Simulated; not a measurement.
Computed results, one entry a study.

```xyz
3
Lattice="0.000 3.515 3.515 3.515 0.000 3.515 3.515 3.515 0.000" Properties=species:S:1:pos:R:3 pbc="T T T" subject="Lattice dynamics of Tl2S (model cell, started as antifluorite)" method="DFT LDA, scalar-relativistic, plane waves, PAW" program="unnamed code" settings_of_one_run="cutoff 420 eV, 8×8×8 k-mesh, 2×2×2 q-mesh, Gaussian occupations, smearing width 0.01 eV" cost="4 runs, 5 min in all on 4 threads of AMD EPYC 7R43, shared host (the runs of this entry)" notes="The structure was built from a prototype and need not be the compound’s stable phase. The program’s warnings: field response mesh resolution, phonon interpolation lacks quadrupole term and vibrations at or below zero. The program warns that the interpolation holds no quadrupole term, so branches close to Γ can be off in this crystal. In this run the field response is not settled by the k meshes in reach, so its dielectric tensor, Born charges and longitudinal modes are rough. The program warns that the k mesh may not settle the response. Spin-orbit coupling is left out, which can matter for the heavy elements here. The starting cell was built on a prototype and not taken from a measurement, so the phase need not exist. With the macroscopic field of the longitudinal modes the top of the zone-centre spectrum lies at 157 cm⁻¹, against 141 cm⁻¹ without it. These are harmonic frequencies at zero temperature: anharmonic shifts, linewidths and thermal expansion are left out." space_group_after_relaxation_within_0p01_a="Fm-3m" volume_per_atom="28.9 Å³" gap_on_the_k_mesh="0.0812 eV" highest_optical_mode_at_the_zone_centre_no_lo_to_term="141 cm⁻¹" top_of_the_zone_centre_spectrum_with_the_field="157 cm⁻¹" lowest_optical_zone_centre_mode="65.5 cm⁻¹" mean_high_frequency_dielectric_constant="55.6" largest_born_charge_third_of_the_trace="-3.74 e" lowest_mode_on_the_q_mesh_acoustic_modes_at_gamma_apart="-63.8 cm⁻¹" highest_frequency_on_the_path_or_at_a_solved_wavevector="167 cm⁻¹" imaginary_modes_on_the_2x2x2_q_mesh="yes"
S     0.000    0.000    0.000
Tl    1.757    1.757    1.757
Tl    5.272    5.272    5.272
```

[Logs are printed without paths, hosts, clocks, repeated set-up lines and the standing remarks that a program may print on its own settings, such as how far it seeks lower states.]

[Hosts, paths, dates, database ids (printed as entryN), source tags and the programs' standing remarks are cut or masked in the printed files.]
